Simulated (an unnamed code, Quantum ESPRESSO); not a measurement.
# Mode couplings of MoW in the B2 ordering in a second program, part 5 of 7

Each step names its level of theory.

So far, highest frequency, solved or plainly interpolated (cm⁻¹): step 4 (phonons and couplings with ph.x: Fermi–Dirac smearing of …) 266; step 6 (cutoff 476.199 eV) 266. The relaxed cell has a = 3.172 Å (conventional setting).

The structure was built from a prototype and need not be the compound's stable phase.

## Step 7: Resistivity: Fermi–Dirac smearing of 0.1 eV

The cheapest meshes give a first estimate and the cost of a run.

This step: DFT PBE, scalar-relativistic, plane waves, PAW (unnamed code).

Contents of input.yaml:

```yaml
crystal:
  lattice:
    - [3.1723782135, 0.0, 0.0]
    - [0.0, 3.1723782135, 0.0]
    - [0.0, 0.0, 3.1723782135]
  atoms:
    - { symbol: Mo, position: [0.0, 0.0, 0.0] }
    - { symbol: W, position: [0.5, 0.5, 0.5] }
kpoints:
  mp_grid: { grid: [6, 6, 6] }
hamiltonian:
  xc: pbe
scf:
  occupations: { method: fermi_dirac, width: 0.1 }
output:
  eigenvalues: true
phonons:
  method: dfpt
  qmesh: [2, 2, 2]
  temperatures: { t_max: 1000, t_step: 50 }
  qpath:
    path:
      - [[0.0, 0.0, 0.0], [0.0, 0.5, 0.0], [0.5, 0.5, 0.0], [0.0, 0.0, 0.0], [0.5, 0.5, 0.5], [0.0, 0.5, 0.0]]
      - [[0.5, 0.5, 0.5], [0.5, 0.5, 0.0]]
    npoints: 10
  electrical_resistivity:
    mesh: [8, 8, 8]
    temperatures: [20.0, 50.0, 77.0, 100.0, 150.0, 200.0, 300.0, 400.0, 600.0, 800.0]
  electron_occupations: "off"
```

On the command line:

```bash
$ dft run input.yaml --threads 4 --pin off --max-ram 8192MiB --backend cpu --events-out ev --progress --plain --runs-dir out
```

Numbers of over 12 decimals in the logs are rounded to 6 here.

What it wrote:

```text
[...]
Crystal: 2 atoms, lattice volume = 31.927 Å³
Basis set: ecut = 420 eV, 619 PW (Γ), exchange–correlation on 48×48×48 points (8 copies of the dense FFT grid, shifted against one another)
Bands: 18, of which v1, the nominal top of the filled ones, is band 14 counted from 1 (13 counted from 0)
Symmetry: 48 space group operations
k-points: 20 of 216
[...]
SCF iter   1: F=—  HF=-15340.909385 eV  |F-HF|=—  |Δ(HF+E_count)|=         —  Δρ=4.05e-3  dr2=9.92e-3  ethr=1.77e-3  ⟨swp⟩=5.0  Hψ=1541  notcnv=0
[...]
SCF iter   8: F=-15340.909167 eV  HF=-15340.909167 eV  |F-HF|=5.46e-12  |Δ(HF+E_count)|=  7.28e-12  Δρ=6.53e-8  dr2=1.90e-12  ethr=1.00e-12  ⟨swp⟩=4.8  Hψ=1533  notcnv=0
SCF 1 converged in 8 iterations: F = -15340.909167 eV  dr2 = 1.90e-12
[...]
iter 1 solved again at ethr=2.47e-8 eV; its pass at ethr=3.10e-3 eV (dr2=6.91e-6 eV) is discarded
SCF iter   1: F=—  HF=-15340.909167 eV  |F-HF|=—  |Δ(HF+E_count)|=         —  Δρ=3.54e-7  dr2=5.41e-11  ethr=2.47e-8  ⟨swp⟩=3.3  Hψ=2629  notcnv=0
eigensolver tolerance schedule: the retry pair's looser diagonalisation over-reported the residual by 127543.14 of it (diagonalisation noise at an unbounded share of the residual, at the tolerance the schedule requests for it); recorded, not acted on — ethr = c·dr2/N_el stays at c = 1.0e-1
[...]
SCF iter   2: F=—  HF=-15340.909167 eV  |F-HF|=—  |Δ(HF+E_count)|=   1.51e-7  Δρ=1.54e-7  dr2=6.44e-12  ethr=1.00e-12  ⟨swp⟩=3.3  Hψ=801  notcnv=0
[...]
SCF iter   7: F=-15340.909167 eV  HF=-15340.909167 eV  |F-HF|=5.46e-12  |Δ(HF+E_count)|=  9.09e-12  Δρ=2.93e-9  dr2=3.28e-15  ethr=1.00e-12  ⟨swp⟩=1.0  Hψ=800  notcnv=0
SCF 2 converged in 7 iterations: F = -15340.909167 eV  dr2 = 3.28e-15
phonons: the bands overlap, so this run is a metal and interpolates without the dipole-dipole term. If the crystal is really an insulator or semiconductor, its LO-TO splitting is missing
NSCF: frozen V_eff on 20 k-points
[...]
DFPT response loops at q = (0, 0, 0) (fractional): preconditioner auto → Kerker (q_TF=auto, 2.669 Å⁻¹) (partly filled bands, converged f_vac=0.000); β = 1.00, the filter's whole step (`scf.mixing.beta` (0.50) is not read by the response loops under this deck's `scf.mixing.preconditioner`; to damp them name `kerker` or `kerker_dos`, under which they read `scf.mixing.beta`, and type it under 1.00, their step now; both keys bind the ground state too); Broyden in place of MSR1
[...]
SCF iter   1: F=—  HF=-15340.909385 eV  |F-HF|=—  |Δ(HF+E_count)|=         —  Δρ=4.05e-3  dr2=9.92e-3  ethr=1.77e-3  ⟨swp⟩=5.0  Hψ=1541  notcnv=0
[...]
SCF iter   8: F=-15340.909167 eV  HF=-15340.909167 eV  |F-HF|=1.27e-11  |Δ(HF+E_count)|=  7.28e-12  Δρ=6.30e-8  dr2=1.73e-12  ethr=1.00e-12  ⟨swp⟩=1.9  Hψ=904  notcnv=0
SCF 3 converged in 8 iterations: F = -15340.909167 eV  dr2 = 1.73e-12
[...]
SCF converged after 8 iterations
Free energy (F): -15340.909167 eV
[...]
Internal energy: -15340.880052 eV  (E = F + TS)
E sigma→0 (E₀):  -15340.894609 eV
Entropy (-TS):   -0.029115 eV (-14.558 meV/atom)
Fermi energy:    21.528541 eV
[...]
--- Band table (eV; the first three rows and the last of 20) ---
  k-point 0: bands = [... 10 lower, 15.9982, 20.2432, 20.2432, 20.2432, 23.4364, 23.4364, 26.0062, 26.0062]
  k-point 1: bands = [... 10 lower, 16.4949, 20.2076, 20.2076, 20.5254, 22.5987, 23.7352, 24.3830, 24.3830]
  k-point 2: bands = [... 10 lower, 17.4360, 20.3177, 20.3177, 20.7663, 21.3379, 22.3449, 22.3449, 24.1496]
  k-point 19: bands = [... 10 lower, 18.6957, 18.8498, 18.8498, 18.8498, 23.9172, 23.9172, 24.7693, 24.7693]
--- Phonons (Γ-DFPT): 2 representative perturbations + reference (Σ response iterations 8) ---
  ASR residual: 5.058e-4 → 0.000e0 eV/Å²; symmetrization residual: 1.712e-7 eV/Å²
  ASR residual per site (eV/Å²): 3.49e-4 5.06e-4
  Γ frequencies (cm⁻¹): 0.00 0.00 0.00 181.56 181.56 181.56
--- Phonons (arbitrary-q DFPT): 4 irreducible q on the 2×2×2 mesh ---
  q = [0.0000, 0.0000, 0.0000] (star 1, of the zone-centre solve; hermiticity 4.48e-8, symmetrization 9.67e-13): -0.00 0.00 0.00 181.56 181.56 181.56
  q = [0.0000, 0.0000, -0.5000] (star 3, 4 solved perturbations in 208 linear systems a pass and spin channel, the states on 64 of 216 k-point pairs; hermiticity 1.74e-14, symmetrization 1.38e-13): 117.67 117.67 166.78 166.78 188.42 265.89
[...]
q = [-0.5000, -0.5000, -0.5000] (star 1, 2 solved perturbations on 40 of 216 k-point pairs; hermiticity 4.79e-14, symmetrization 2.10e-13): 158.37 158.37 158.37 234.09 234.09 234.09
  sum rule: each row above includes the acoustic sum rule's correction from the zone centre's row sums; it moved no ω² by more than (0.99 cm⁻¹)²
  mesh force constants: q→R imaginary residual 1.30e-17; ASR residual 5.058e-4 → 0.000e0 eV/Å²; symmetrization residual 1.776e-14 eV/Å²
  interpolated dispersion: 62 rows × 6 modes
  density of states and harmonic sums: on the 20×20×20 q-mesh, interpolated from the force constants of a 2×2×2 supercell (no non-analytic term)
  largest difference from the sums on the solved wave vectors: F 6.74e-2 eV, S 9.96e-5 and C_V 3.23e-5 eV/K
  zero-point energy: 0.065637 eV/cell   skipped modes (ω ≤ 0): 3   left out of the sums: 6.25e-5 of the cell's modes: C_V's classical limit lies that fraction below 3 k_B per atom; for a crystal, a wire or a layer, F and S can be off by more, and a phonons.interpolated_qmesh denser along its periods is the remedy for the sampling
--- Electrical resistivity: potentials and phonons of a 2×2×2 supercell ---
  scattering by harmonic phonons alone, with no dipole-dipole term; scattering by other electrons, impurities, surfaces and spin disorder is left out, and so is spin–orbit coupling
  the resistivity is that of a variational response, whose dependence on the energy is improved iteratively
  at the Fermi level of each mesh (of a tensor a third of its trace):
           mesh   spin    states/(eV spin)  plasma energy (eV)         λ      λ_tr    ħω_log (meV)
          8×8×8                     0.4992              6.9008    0.3450    0.3114          20.842
          4×4×4                     0.3843              5.2444    0.2718    0.2644          20.642
  resistivity on the deck's mesh, µΩ·cm:
     T (K)       trace/3  mesh converged            xx            yy            zz    lowest order   relaxation time
     20.00     1.8547e-3              no     1.8547e-3     1.8547e-3     1.8548e-3       3.5754e-3         2.3408e-3
     50.00     1.8376e-1              no     1.8376e-1     1.8376e-1     1.8376e-1       2.6846e-1         1.9925e-1
     77.00     7.3720e-1              no     7.3720e-1     7.3720e-1     7.3720e-1       9.1694e-1         7.9752e-1
    100.00      1.3786e0              no      1.3786e0      1.3786e0      1.3786e0        1.5974e0          1.4927e0
    150.00      2.8788e0              no      2.8788e0      2.8788e0      2.8788e0        3.1373e0          3.1140e0
    200.00      4.3351e0              no      4.3351e0      4.3351e0      4.3351e0        4.6444e0          4.6818e0
    300.00      7.0899e0              no      7.0899e0      7.0899e0      7.0899e0        7.5631e0          7.6418e0
    400.00      9.7192e0              no      9.7192e0      9.7192e0      9.7192e0        1.0424e1          1.0463e1
    600.00      1.4739e1              no      1.4739e1      1.4739e1      1.4739e1        1.6086e1          1.5837e1
    800.00      1.9502e1              no      1.9502e1      1.9502e1      1.9502e1        2.1695e1          2.0920e1
  mean free path at 20 K (of a tensor a third of its trace): 61405 nm by what each carries, 44912 by the Fermi surface alone
[...]
the resistivity times a path that all electrons share, by the Fermi surface of the deck's mesh alone (a third of the trace): 8.330e-16 Ω·m²
  not converged in the mesh (λ; λ_tr; the resistivity at 20 K by 40.68 %; the resistivity at 50 K by 35.38 %; the resistivity at 77 K by 38.56 %; the resistivity at 100 K by 38.07 %; the resistivity at 150 K by 36.49 %; the resistivity at 200 K by 35.21 %; the resistivity at 300 K by 33.35 %; the resistivity at 400 K by 32.31 %; the resistivity at 600 K by 32.06 %; the resistivity at 800 K by 33.40 %): between neighb [...]
  vibrations of 8 cells: unjudged by the run; compare a larger repeat
  the changes of the potential over all sites missed a rigid shift's by 0.00 % (the site terms' by 0.02 %)
  between the force constants' wavevectors the phonons are obtained by Fourier interpolation alone: phonons.electron_occupations is off
```

The job ended after 22 s (4 threads of Arm Neoverse V1, shared host; peak memory 0.69 GiB).

Reading the cycles: dr2 is the Hartree energy of the density residual (eV), the measure of convergence; HF is the Harris–Foulkes estimate of the energy, which meets the free energy F at convergence.

This step gave:

```yaml
zero_point_energy: 0.06564 eV/cell
share_of_imaginary_modes_in_the_plain_interpolation_between_solved_wavevectors: 0
highest_frequency_solved_or_plainly_interpolated: 265.9 cm⁻¹
debye_temperature_second_moment: 341 K
resistivity_at_300_k: 7.09 μΩ cm
coupling_constant_lambda: 0.345
density_of_states_at_the_fermi_level: 0.4992 states/eV a spin and cell
log_mean_phonon_energy_omega_log: 20.84 meV
transport_coupling_constant_lambda_tr: 0.3114, 0.3114, 0.3114 (xx, yy, zz)
drude_plasma_energy: 6.901, 6.901, 6.901 eV (xx, yy, zz)
resistivity_times_mean_free_path: 8.33, 8.33, 8.33 × 10⁻¹⁶ Ω m² (xx, yy, zz)
second_moment_phonon_energy_omega: 22.37 meV, from the broadened α²F curve
coupling_lambda_by_branch: 0.061, 0.0386, 0.0497, 0.0831, 0.0633, 0.0493 (branches by rank of frequency)
```

Solved on the 2×2×2 mesh alone; all other wavevectors are interpolated. Phonon branches along the path, in cm⁻¹:

```csv
point,branch 1,branch 2,branch 3,branch 4,branch 5,branch 6
Γ,0,0,0,182,182,182
halfway,78,78,138,177,177,225
X,118,118,167,167,188,266
halfway,121,141,166,172,227,264
M,124,159,159,177,264,264
halfway,100,125,150,175,215,231
Γ,0,0,0,182,182,182
halfway,134,134,145,215,222,222
R,158,158,158,234,234,234
halfway,138,145,159,211,223,257
X,118,118,167,167,188,266
jump to R,158,158,158,234,234,234
halfway,142,158,158,207,250,250
M,124,159,159,177,264,264
```

The phonon branches as a text plot (rows in cm⁻¹):

```
    260 |      ***********                          ******    ***
    249 |     *      *    *                       **        **
    238 |    *      *      **              *******        **
    227 |   *              ***          ***      ****      *
    216 |          *         **        **          ***      *
    205 |  *      *           **     **              **      *
    194 | *     **             **   *  *              ****    *
    183 |***   *               ********                *       **
    172 |   *******************                         **
    161 |    *      *********               ************* *******
    150 |           **   **  *          *****    ****      **
    138 |   *      *       ** *        **          ***       *
    127 |         *  *****   *                       ***      ***
    116 |      ******     ***        ***                **
    105 |     *              ***
     94 |  * *                       **
     83 |   *                 **    *
     72 |                      **   *
     61 | *                     *
     50 |  *                    *  *
     39 |                        * *
     28 |**                      *
     17 |*
      6 |                         *
         Γ      X      M          Γ            R        X|R     M
```

The Eliashberg function α²F has structure finer than the step of the table below, so its rows give means over 1 meV, whole bins alone (the curve runs from 0.129 to 32.8 meV). Peaks (meV: height): α²F 15.3: 0.247, 19.4: 0.326, 22.3: 0.602, 31.6: 0.224; α²F tr 15.3: 0.193, 19.4: 0.334, 22.3: 0.501, 31.6: 0.213.

The Eliashberg function α²F by phonon energy; means over each step:

```csv
phonon energy (meV),α²F,α²F tr
2,0,0
3,6.8e-5,1.5e-5
4,2.3e-4,1.1e-4
5,5.7e-4,3.1e-4
6,0.00148,8.0e-4
7,0.00241,0.00145
8,0.00360,0.00245
9,0.00531,0.00407
10,0.00866,0.00721
11,0.0139,0.0120
12,0.0212,0.0186
13,0.0355,0.0308
14,0.0802,0.0684
15,0.191,0.155
16,0.160,0.140
17,0.127,0.124
18,0.137,0.141
19,0.207,0.206
20,0.194,0.179
21,0.0973,0.0828
22,0.415,0.337
23,0.407,0.344
24,0.251,0.220
25,0.165,0.154
26,0.148,0.142
27,0.147,0.146
28,0.167,0.162
29,0.162,0.156
30,0.181,0.176
31,0.195,0.183
32,0.188,0.181
```

Resistivity, by row:

```csv
T (K),ρ_xx (μΩ cm),ρ_yy,ρ_zz,"ρ by Ziman's lowest order, mean","ρ by relaxation times, mean",within 2 % of the coarser mesh
20,0.001855,0.001855,0.001855,0.003575,0.002341,no
50,0.1838,0.1838,0.1838,0.2685,0.1993,no
77,0.7372,0.7372,0.7372,0.9169,0.7975,no
100,1.379,1.379,1.379,1.597,1.493,no
150,2.879,2.879,2.879,3.137,3.114,no
200,4.335,4.335,4.335,4.644,4.682,no
300,7.09,7.09,7.09,7.563,7.642,no
400,9.719,9.719,9.719,10.42,10.46,no
600,14.74,14.74,14.74,16.09,15.84,no
800,19.5,19.5,19.5,21.7,20.92,no
```

Some points of the scattering mesh along the symmetry lines, up to three branches each (those of largest λ), at most 39 rows; the frequencies are those of the scattering step, which can differ from the solved and plainly interpolated ones; single rows converge slowly. Mode couplings:

```csv
q1,q2,q3,branch,ħω (meV),λ_q,half width (meV)
0,0.375,0,3,21.18,0.143,0.1
0,0.375,0,4,21.18,0.143,0.1
0,0.375,0,6,31.52,0.0582,0.0907
0.25,0.5,0,1,14.98,0.0721,0.0254
0.25,0.5,0,4,21.31,0.0755,0.0537
0.25,0.5,0,5,28.11,0.0671,0.0831
0.5,0.5,0,1,15.35,0.152,0.0561
0.5,0.5,0,4,21.92,0.152,0.115
0.5,0.5,0,5,32.69,0.0332,0.0556
0.125,0.125,0,4,22.26,0.235,0.182
0.125,0.125,0,5,23.42,0.175,0.151
0.125,0.125,0,6,24.57,0.118,0.111
0.25,0.25,0.25,3,18.02,0.0453,0.0231
0.25,0.25,0.25,5,27.55,0.0364,0.0433
0.25,0.25,0.25,6,27.55,0.0364,0.0433
0.375,0.5,0.375,2,19.31,0.0422,0.0246
0.375,0.5,0.375,5,28.88,0.0387,0.0506
0.375,0.5,0.375,6,30.11,0.0446,0.0634
0.125,0.5,0.125,1,15.38,0.0893,0.0332
0.125,0.5,0.125,2,15.83,0.0589,0.0231
0.125,0.5,0.125,3,20.26,0.0573,0.0369
0.5,0.5,0.375,1,19.07,0.0444,0.0253
0.5,0.5,0.375,2,19.57,0.0487,0.0293
0.5,0.5,0.375,3,19.57,0.0487,0.0293
0.5,0.5,0,1,15.35,0.152,0.0561
0.5,0.5,0,4,21.92,0.152,0.115
0.5,0.5,0,5,32.69,0.0332,0.0556
```

Largest shares of lambda; single rows converge slowly. Strongest modes:

```csv
q1,q2,q3,star,branch,ħω (meV),λ_q,half width (meV)
0,0.125,0.25,24,4,21.88,0.1519,0.1141
0,0.125,0.25,24,5,23.52,0.149,0.1292
0.125,0.125,0.25,24,4,23.2,0.1471,0.1241
0.125,0.25,0.375,48,1,15.25,0.07175,0.02618
0.125,0.25,0.375,48,4,23.42,0.06007,0.05166
0,0.125,0.125,12,4,22.26,0.2348,0.1824
0,0.125,0.375,24,4,21.27,0.1085,0.07699
0.125,0.125,0.25,24,5,23.85,0.0983,0.0877
```

300 K. Cumulative share of the conductivity, along x against mean free path:

```csv
mean free path (nm),"cumulative share of the conductivity, along x"
3.16,0.00229
3.55,0.00328
3.98,0.00631
4.47,0.0107
5.01,0.0167
5.62,0.0226
6.31,0.0349
7.08,0.0667
7.94,0.132
8.91,0.221
10,0.379
11.2,0.395
12.6,0.447
14.1,0.508
15.8,0.566
17.8,0.703
19.9,0.922
```

Resistivity by mesh:

```csv
mesh,T (K),mean rho (μΩ cm)
8x8x8,20,0.001855
8x8x8,300,7.09
8x8x8,800,19.5
4x4x4,20,0.0011
4x4x4,300,9.454
4x4x4,800,26.01
```

Harmonic. Thermo, by row:

```csv
T (K),F_vib (meV/atom),S (J/mol-atom/K),C_V (J/mol-atom/K)
0,32.82,0,0
50,32.6,1.813,5.289
100,29.94,8.792,15.03
150,23.5,15.87,19.59
200,13.69,21.83,21.69
250,1.05,26.8,22.78
300,-13.96,31.01,23.41
350,-31,34.65,23.8
400,-49.8,37.85,24.06
450,-70.16,40.7,24.24
500,-91.93,43.26,24.37
550,-115,45.59,24.47
600,-139.1,47.72,24.55
650,-164.4,49.68,24.6
700,-190.6,51.51,24.65
750,-217.8,53.21,24.69
800,-245.7,54.8,24.72
850,-274.5,56.3,24.74
900,-304.1,57.72,24.76
950,-334.3,59.06,24.78
1000,-365.3,60.33,24.8
```

The modes has structure finer than the step of the table below, so its rows give means over 10 cm⁻¹, whole bins alone (the curve runs from -10 to 283 cm⁻¹). Peaks (cm⁻¹: height): Mo 178.1: 0.0469, 187.3: 0.0384, 198.4: 0.0264, 220.5: 0.0303, 235.2: 0.0394, 248.1: 0.0414, 259.2: 0.0413; W 122.8: 0.0444, 157.8: 0.0850.

Phonopy on the run's constants, 17x17x17 mesh, Gaussian sigma 2.1 cm⁻¹. The modes by wavenumber; means over each step; values in 1/cm⁻¹/cell:

```csv
wavenumber (cm⁻¹),Mo,W
0,2.2e-5,3.9e-5
10,1.5e-6,5.7e-6
20,9.1e-5,1.8e-4
30,1.2e-4,2.4e-4
40,4.1e-4,8.5e-4
50,5.7e-4,0.00124
60,6.4e-4,0.00149
70,0.00105,0.00267
80,0.00156,0.00441
90,0.00176,0.00597
100,0.00210,0.00895
110,0.00281,0.0178
120,0.00246,0.0378
130,0.00211,0.0358
140,0.00208,0.0340
150,0.00398,0.0499
160,0.0112,0.0568
170,0.0171,0.00622
180,0.0345,0.00734
190,0.0244,0.00640
200,0.0226,0.00433
210,0.0191,0.00339
220,0.0240,0.00352
230,0.0241,0.00241
240,0.0298,0.00283
250,0.0344,0.00293
260,0.0340,0.00226
270,0.00315,1.2e-4
```

By its own test the run is not converged in the mesh. λ = 0.345 and 7.09 μΩ cm at 300 K. The run's own test puts 33 % between its two finest meshes on the component of the resistivity at 300 K that moves most, so it is not converged. By the run's own test λ moves by 21 % between its two finest scattering meshes.

(Continued in part 6 of 7.)

[Logs are printed without paths, hosts, clocks, repeated set-up lines and the standing remarks that a program may print on its own settings, such as how far it seeks lower states.]

[Hosts, paths, dates, database ids (printed as entryN), source tags and the programs' standing remarks are cut or masked in the printed files.]

[This study's Quantum ESPRESSO runs used version 7.5.]
